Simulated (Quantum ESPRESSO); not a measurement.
# Magnetic state of two Fe on Ti sites of TiO2, 4.59 Å apart from several starts, part 2 of 2

Aim: find out which collinear order of two Fe on Ti sites of TiO2, 4.59 Å apart costs least.

Quantum ESPRESSO 7.5; PBE; plane waves with GBRV 1.5 PBE potentials, no spin-orbit coupling.

So far, absolute magnetization (μB): step 2 (start 1: ferro ++) 6.56.

**3. Start 2: antiferro +−**

pw.in reads:

```
&CONTROL
  calculation = 'scf'
  prefix = 'pwscf'
  outdir = './tmp'
  pseudo_dir = './pseudo'
  disk_io = 'nowf'
/
&SYSTEM
  ibrav = 0
  celldm(1) = 8
  nat = 24
  ntyp = 4
  ecutwfc = 40
  ecutrho = 280
  nbnd = 127
  occupations = 'smearing'
  smearing = 'fd'
  degauss = 0.00367493
  nspin = 2
  starting_magnetization(1) = 0.2188
  starting_magnetization(2) = 0
  starting_magnetization(3) = 0
  starting_magnetization(4) = -0.2188
/
&ELECTRONS
  conv_thr = 4.8d-08
  electron_maxstep = 150
  mixing_beta = 0.3
/
ATOMIC_SPECIES
Fe1    55.8450 fe_pbe_v1.5.uspp.F.UPF
Ti     47.8670 ti_pbe_v1.4.uspp.F.UPF
O      15.9990 o_pbe_v1.2.uspp.F.UPF
Fe2    55.8450 fe_pbe_v1.5.uspp.F.UPF
CELL_PARAMETERS alat
   2.1703504541327    0.0000000000000    0.0000000000000
   0.0000000000000    1.0851752270663    0.0000000000000
   0.0000000000000    0.0000000000000    1.3979249006919
ATOMIC_POSITIONS crystal
Fe1     0.0000000000    0.0000000000    0.0000000000
Ti      0.2500000000    0.5000000000    0.2500000000
O       0.1525000000    0.3050000000    0.0000000000
O       0.3475000000    0.6950000000    0.0000000000
O       0.4025000000    0.1950000000    0.2500000000
O       0.0975000000    0.8050000000    0.2500000000
Ti      0.0000000000    0.0000000000    0.5000000000
Ti      0.2500000000    0.5000000000    0.7500000000
O       0.1525000000    0.3050000000    0.5000000000
O       0.3475000000    0.6950000000    0.5000000000
O       0.4025000000    0.1950000000    0.7500000000
O       0.0975000000    0.8050000000    0.7500000000
Fe2     0.5000000000    0.0000000000    0.0000000000
Ti      0.7500000000    0.5000000000    0.2500000000
O       0.6525000000    0.3050000000    0.0000000000
O       0.8475000000    0.6950000000    0.0000000000
O       0.9025000000    0.1950000000    0.2500000000
O       0.5975000000    0.8050000000    0.2500000000
Ti      0.5000000000    0.0000000000    0.5000000000
Ti      0.7500000000    0.5000000000    0.7500000000
O       0.6525000000    0.3050000000    0.5000000000
O       0.8475000000    0.6950000000    0.5000000000
O       0.9025000000    0.1950000000    0.7500000000
O       0.5975000000    0.8050000000    0.7500000000
K_POINTS automatic
3 5 4 0 0 0
```

Launch:

```console
OMP_NUM_THREADS=1 mpirun -n 4 pw.x -nk 4 -in pw.in > pw.out
```

Log:

```text
[banner, memory and clock lines left out]
Program PWSCF v.7.5 starts

     Message from routine setup:
     using ibrav=0 with symmetry is DISCOURAGED, use correct ibrav instead

     bravais-lattice index     =            0
     lattice parameter (alat)  =       8.0000  a.u.
     unit-cell volume          =    1685.7126 (a.u.)^3
     number of atoms/cell      =           24
     number of atomic types    =            4
     number of electrons       =       200.00
     number of Kohn-Sham states=          127
     kinetic-energy cutoff     =      40.0000  Ry
     charge density cutoff     =     280.0000  Ry
     scf convergence threshold =      4.8E-08
     mixing beta               =       0.3000
     number of iterations used =            8  plain     mixing
     Exchange-correlation=  SLA  PW   PBX  PBC
                           (   1   4   3   4   0   0   0)

     celldm(1)=   8.000000  celldm(2)=   0.000000  celldm(3)=   0.000000
     celldm(4)=   0.000000  celldm(5)=   0.000000  celldm(6)=   0.000000

     crystal axes: (cart. coord. in units of alat)
               a(1) = (   2.170350   0.000000   0.000000 )
               a(2) = (   0.000000   1.085175   0.000000 )
               a(3) = (   0.000000   0.000000   1.397925 )

     reciprocal axes: (cart. coord. in units 2 pi/alat)
               b(1) = (  0.460755  0.000000  0.000000 )
               b(2) = (  0.000000  0.921510  0.000000 )
               b(3) = (  0.000000  0.000000  0.715346 )

     PseudoPot. # 1 for Fe read from file:
     fe_pbe_v1.5.uspp.F.UPF
     Pseudo is Ultrasoft + core correction, Zval = 16.0

     PseudoPot. # 2 for Ti read from file:
     ti_pbe_v1.4.uspp.F.UPF
     Pseudo is Ultrasoft + core correction, Zval = 12.0

     PseudoPot. # 3 for O  read from file:
     o_pbe_v1.2.uspp.F.UPF
     Pseudo is Ultrasoft + core correction, Zval =  6.0

     PseudoPot. # 4 for Fe read from file:
     fe_pbe_v1.5.uspp.F.UPF
     Pseudo is Ultrasoft + core correction, Zval = 16.0

     atomic species   valence    mass     pseudopotential
     Fe1              16.00    55.84500     Fe( 1.00)
     Ti               12.00    47.86700     Ti( 1.00)
     O                 6.00    15.99900     O ( 1.00)
     Fe2              16.00    55.84500     Fe( 1.00)

     Starting magnetic structure
     atomic species   magnetization
     Fe1             0.219
     Ti              0.000
     O               0.000
     Fe2            -0.219

      4 Sym. Ops., with inversion, found

   Cartesian axes

     site n.     atom                  positions (alat units)
         1        Fe1    tau(   1) = (   0.0000000   0.0000000   0.0000000  )
         2        Ti     tau(   2) = (   0.5425876   0.5425876   0.3494812  )
         3        O      tau(   3) = (   0.3309784   0.3309784   0.0000000  )
         4        O      tau(   4) = (   0.7541968   0.7541968   0.0000000  )
         5        O      tau(   5) = (   0.8735661   0.2116092   0.3494812  )
         6        O      tau(   6) = (   0.2116092   0.8735661   0.3494812  )
         7        Ti     tau(   7) = (   0.0000000   0.0000000   0.6989625  )
         8        Ti     tau(   8) = (   0.5425876   0.5425876   1.0484437  )
         9        O      tau(   9) = (   0.3309784   0.3309784   0.6989625  )
        10        O      tau(  10) = (   0.7541968   0.7541968   0.6989625  )
        11        O      tau(  11) = (   0.8735661   0.2116092   1.0484437  )
        12        O      tau(  12) = (   0.2116092   0.8735661   1.0484437  )
        13        Fe2    tau(  13) = (   1.0851752   0.0000000   0.0000000  )
        14        Ti     tau(  14) = (   1.6277628   0.5425876   0.3494812  )
        15        O      tau(  15) = (   1.4161537   0.3309784   0.0000000  )
        16        O      tau(  16) = (   1.8393720   0.7541968   0.0000000  )
        17        O      tau(  17) = (   1.9587413   0.2116092   0.3494812  )
        18        O      tau(  18) = (   1.2967844   0.8735661   0.3494812  )
        19        Ti     tau(  19) = (   1.0851752   0.0000000   0.6989625  )
        20        Ti     tau(  20) = (   1.6277628   0.5425876   1.0484437  )
        21        O      tau(  21) = (   1.4161537   0.3309784   0.6989625  )
        22        O      tau(  22) = (   1.8393720   0.7541968   0.6989625  )
        23        O      tau(  23) = (   1.9587413   0.2116092   1.0484437  )
        24        O      tau(  24) = (   1.2967844   0.8735661   1.0484437  )

     number of k points=    24  Fermi-Dirac smearing, width (Ry)=  0.0037
                       cart. coord. in units 2pi/alat
        k(    1) = (   0.0000000   0.0000000   0.0000000), wk =   0.0166667
        k(    2) = (   0.0000000   0.0000000   0.1788365), wk =   0.0333333
        k(    3) = (   0.0000000   0.0000000  -0.3576730), wk =   0.0166667
        k(    4) = (   0.0000000   0.1843020   0.0000000), wk =   0.0333333
        k(    5) = (   0.0000000   0.1843020   0.1788365), wk =   0.0666667
        [... 19 further k-points ...]

     Dense  grid:   133369 G-vectors     FFT dimensions: (  96,  48,  60)

     Smooth grid:    57615 G-vectors     FFT dimensions: (  72,  36,  45)

     Check: negative core charge=   -0.000016
     Generating pointlists ...
     new r_m :   0.1898 (alat units)  1.5183 (a.u.) for type    1
     new r_m :   0.1898 (alat units)  1.5183 (a.u.) for type    2
     new r_m :   0.1898 (alat units)  1.5183 (a.u.) for type    3
     new r_m :   0.1898 (alat units)  1.5183 (a.u.) for type    4

     Initial potential from superposition of free atoms

     starting charge     191.9997, renormalised to     200.0000

     negative rho (up, down):  4.313E-03 4.313E-03
     Starting wfcs are  150 randomized atomic wfcs

     Self-consistent Calculation

     iteration #  1     ecut=    40.00 Ry     beta= 0.30
     Davidson diagonalization with overlap
     ethr =  1.00E-02,  avg # of iterations =  2.0

     negative rho (up, down):  4.429E-03 4.429E-03

     total energy              =   -1731.27825697 Ry
     estimated scf accuracy    <      12.02389915 Ry

     total magnetization       =     0.00 Bohr mag/cell
     absolute magnetization    =     6.73 Bohr mag/cell

     iteration #  2     ecut=    40.00 Ry     beta= 0.30
     Davidson diagonalization with overlap
     ethr =  6.01E-03,  avg # of iterations =  4.1

     negative rho (up, down):  4.425E-03 4.425E-03

     total energy              =   -1731.50261552 Ry
     estimated scf accuracy    <      41.37654079 Ry

     total magnetization       =    -0.00 Bohr mag/cell
     absolute magnetization    =     1.29 Bohr mag/cell

     [... further iterations left out ...]

     iteration # 22     ecut=    40.00 Ry     beta= 0.30
     Davidson diagonalization with overlap
     ethr =  1.02E-10,  avg # of iterations =  3.7

     negative rho (up, down):  4.121E-03 4.121E-03

     total energy              =   -1735.08659087 Ry
     estimated scf accuracy    <       0.00000006 Ry

     total magnetization       =     0.00 Bohr mag/cell
     absolute magnetization    =     7.08 Bohr mag/cell

     iteration # 23     ecut=    40.00 Ry     beta= 0.30
     Davidson diagonalization with overlap
     ethr =  3.24E-11,  avg # of iterations =  2.0

     negative rho (up, down):  4.121E-03 4.121E-03

     Magnetic moment per site  (integrated on atomic sphere of radius R)
     atom   1 (R=0.190)  charge= 12.9047  magn=  2.6875
     atom   2 (R=0.190)  charge=  8.4912  magn=  0.0000
     atom   3 (R=0.190)  charge=  5.3822  magn=  0.0673
     atom   4 (R=0.190)  charge=  5.3822  magn= -0.0671
     atom   5 (R=0.190)  charge=  5.3728  magn= -0.0352
     atom   6 (R=0.190)  charge=  5.3728  magn=  0.0352
     atom   7 (R=0.190)  charge=  8.4852  magn=  0.0206
     atom   8 (R=0.190)  charge=  8.4912  magn=  0.0000
     atom   9 (R=0.190)  charge=  5.4206  magn=  0.0016
     atom  10 (R=0.190)  charge=  5.4206  magn= -0.0016
     atom  11 (R=0.190)  charge=  5.3728  magn= -0.0352
     atom  12 (R=0.190)  charge=  5.3728  magn=  0.0352
     atom  13 (R=0.190)  charge= 12.9047  magn= -2.6850
     atom  14 (R=0.190)  charge=  8.4912  magn=  0.0000
     atom  15 (R=0.190)  charge=  5.3822  magn= -0.0671
     atom  16 (R=0.190)  charge=  5.3822  magn=  0.0673
     atom  17 (R=0.190)  charge=  5.3728  magn=  0.0352
     atom  18 (R=0.190)  charge=  5.3728  magn= -0.0352
     atom  19 (R=0.190)  charge=  8.4852  magn= -0.0206
     atom  20 (R=0.190)  charge=  8.4912  magn=  0.0000
     atom  21 (R=0.190)  charge=  5.4206  magn= -0.0016
     atom  22 (R=0.190)  charge=  5.4206  magn=  0.0016
     atom  23 (R=0.190)  charge=  5.3728  magn=  0.0352
     atom  24 (R=0.190)  charge=  5.3728  magn= -0.0352

     End of self-consistent calculation

     [... lines left out ...]
     the Fermi energy is     9.4279 ev

!    total energy              =   -1735.08659090 Ry
     estimated scf accuracy    <       0.00000002 Ry
     smearing contrib. (-TS)   =      -0.00505656 Ry
     internal energy E=F+TS    =   -1735.08153434 Ry

     The total energy is F=E-TS. E is the sum of the following terms:
     one-electron contribution =    -753.47636428 Ry
     hartree contribution      =     472.43711849 Ry
     xc contribution           =    -282.88067874 Ry
     ewald contribution        =   -1171.16160981 Ry

     total magnetization       =     0.00 Bohr mag/cell
     absolute magnetization    =     7.08 Bohr mag/cell

     convergence has been achieved in  23 iterations
```

Wall time 11 min (4 MPI ranks of Intel Xeon at 2.70GHz, shared host); peak memory 1.8 GiB.

Spin moment in the atom's sphere by atom:

```
atom  spin moment in the atom's sphere (μB)
 Fe1                                   2.69
 Ti2                                   0.00
  O3                                   0.07
  O4                                  -0.07
  O5                                  -0.04
  O6                                   0.04
 Ti7                                   0.02
 Ti8                                   0.00
  O9                                   0.00
 O10                                   0.00
 O11                                  -0.04
 O12                                   0.04
Fe13                                  -2.69
Ti14                                   0.00
 O15                                  -0.07
 O16                                   0.07
 O17                                   0.04
 O18                                  -0.04
Ti19                                  -0.02
Ti20                                   0.00
 O21                                   0.00
 O22                                   0.00
 O23                                   0.04
 O24                                  -0.04
```

Read from the output:

| Quantity | Value |
| --- | --- |
| smearing term TS | 0.06880 eV |
| magnetization | 0 μB |
| absolute magnetization | 7.084 μB |
| final state | antiferromagnetic |

Spin density in the ab plane at fractional z = 0.000, with atoms of Fe and O within 0.2 Å of it.

Values in e/Å³, 7 rows by 16 columns, each cell a mean:
```
 2.3  0.2  0.0  0.0  0.0  0.0 -0.1 -1.4 -2.3 -0.2  0.0  0.0  0.0  0.0  0.1  1.4
 0.1  0.0  0.0  0.0  0.0 -0.1  0.0  0.0 -0.1  0.0  0.0  0.0  0.0  0.1  0.0  0.0
 0.0  0.0  0.0  0.0  0.0  0.0 -0.1  0.0  0.0  0.0  0.0  0.0  0.0  0.0  0.1  0.0
 0.0  0.0  0.0  0.0  0.0  0.0  0.0  0.0  0.0  0.0  0.0  0.0  0.0  0.0  0.0  0.0
 0.0  0.0  0.1  0.0  0.0  0.0  0.0  0.0  0.0  0.0 -0.1  0.0  0.0  0.0  0.0  0.0
 0.2  0.0  0.0  0.0  0.0  0.0  0.0 -0.2 -0.2  0.0  0.0  0.0  0.0  0.0  0.0  0.2
 3.8  0.3  0.0  0.0  0.0  0.0 -0.1 -2.3 -3.8 -0.3  0.0  0.0  0.0  0.0  0.1  2.3
```
Columns run along a (9.2 Å), rows up along b (4.6 Å). Atoms in or near the plane, at fractional coordinates: Fe at (0.00, 0.00), O at (0.15, 0.30), O at (0.35, 0.69), Fe at (0.50, 0.00), O at (0.65, 0.30), O at (0.85, 0.69).

Valence density in the ab plane at fractional z = 0.000, with atoms of Fe and O within 0.2 Å of it. It is the smooth field of the valence electrons, not physical close to the nuclei.

Ten steps, logarithmic in the rise over the least value, from '_' (0 e/Å³) to '@' (22 e/Å³), each cell a mean:
```
@@##--..__________..::++@@@@##--..__________..::++@@
**==::________..--------++**==::________..--------++
::..________..--++**++--::::..________..--++**++--::
____________..==####**--..____________..==####**--..
____________..==**##++--______________..==**##++--__
________......::====--..__________......::====--..__
____..::--::..........________..::--::..........____
__..--++**==::..____________..--++**==::..__________
__::==####**--..____________::==####**--..__________
..::==**##++::__________....::==**##++::__________..
==----====--..________::--==----====--..________::--
%%**--::::..________..==##%%**--::::..________..==##
@@%%==..____________::**@@@@%%==..____________::**@@
```
Columns run along a (9.2 Å), rows up along b (4.6 Å). Atoms in or near the plane, at fractional coordinates: Fe at (0.00, 0.00), O at (0.15, 0.30), O at (0.35, 0.69), Fe at (0.50, 0.00), O at (0.65, 0.30), O at (0.85, 0.69).

**4. Energies of the orders**

An order is kept where moments of 0.15 μB or more survive with the typed signs; meshes match where a doubled cell samples the same k points as the first cell.

Orders:

| start | final state | typed order kept | energy over the lowest (meV a seeded atom) | largest site moment (μB) | net moment (μB a cell of the first run) | mesh matched | CPU time (s) |
| --- | --- | --- | --- | --- | --- | --- | --- |
| ferro ++ | ferromagnetic | yes | 0 | 2.425 | 6.091 | yes | 2933 |
| antiferro +- | antiferromagnetic | yes | 41.12 | 2.688 | 0.003474 | yes | 2714 |

**5. Results**

```yaml
lowest_state_found: ferromagnetic (from ferro ++)
largest_site_moment: 2.43 μB
next_state_with_moments: antiferromagnetic, 41.1 meV a seeded atom higher
```

In words: Only these 2 starts were compared; other wavevectors, canted and longer-period orders were not. No Hubbard term acts here. In such compounds local and semilocal functionals without one often delocalise the d electrons, and can shrink or lose moments and miss the size, sign and order of the couplings. The cell was built by rule and the atoms were not relaxed, which can move these energies.

[Logs and program files are shortened in this print: banners, set-up blocks, solver, clock and traceback lines can be left out without a mark of their own.]

[Logs are printed without paths, hosts, clocks, repeated set-up lines and the standing remarks that a program may print on its own settings, such as how far it seeks lower states.]

[Hosts, paths, dates, database ids (printed as entryN), source tags and the programs' standing remarks are cut or masked in the printed files.]

[Where a cell is said to come from a database of computed structures, the database is the Materials Project.]
